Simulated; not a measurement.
# Calculated records

Some values are withheld and marked by numbers in brackets.

```
H-type MoSSe bilayer (3R stacking) in a perpendicular field
1.0
     3.21843    0.00000    0.00000
    -1.60921    2.78724    0.00000
     0.00000    0.00000   27.42366
Se Mo S
2 2 2
Direct
  0.33333 0.66667 0.32818
  0.66667 0.33333 0.55376
  0.00000 0.00000 0.39047
  0.33333 0.66667 0.61599
  0.33333 0.66667 0.44622
  0.66667 0.33333 0.67182
# method: plane-wave DFT, PBE-D4, built-in PAW (and 3 further levels or steps)
# program: unnamed code
# settings of one run: cutoff 420 eV, 18×18×1 k-mesh, smearing width 0.02585 eV, 2 layers, stack H-type MoSSe bilayer (3R stacking)
# cost: 11 runs, 9.1 min in all on 4 threads of Intel Xeon Platinum 8259CL at 2.50GHz (Skylake/Cascade Lake), shared host (the runs of this entry)
# notes: The program’s warnings: xc potential rough in thin density. Semilocal functionals give gaps that are too small, and excitons are not included. The field series itself is without spin-orbit coupling.
# gap without field: 0.872 eV
# ionisation energy, upper face: 5.79 eV
# electron affinity, upper face: 4.91 eV
# step between the vacuum levels: [1]
# equivalent conductor thickness, atoms held: 10.8 Å
# largest split over 2k that stays linear in k at 0.2 V/Å: 0.361 eV Å
```

Q: Give the missing entries.

[1] step between the vacuum levels (H-type MoSSe bilayer (3R stacking)): 1.32 eV. The two faces differ: the vacuum level above lies 1.32 eV higher than the one below.

[Logs are printed without paths, hosts, clocks, repeated set-up lines and the standing remarks that a program may print on its own settings, such as how far it seeks lower states.]

[Hosts, paths, dates, database ids (printed as entryN), source tags and the programs' standing remarks are cut or masked in the printed files.]

[Maps of the electrostatic potential energy from the program leave out the sawtooth potential of an applied field or a dipole correction, so their vacuum need not be flat; planar profiles and work functions include it.]
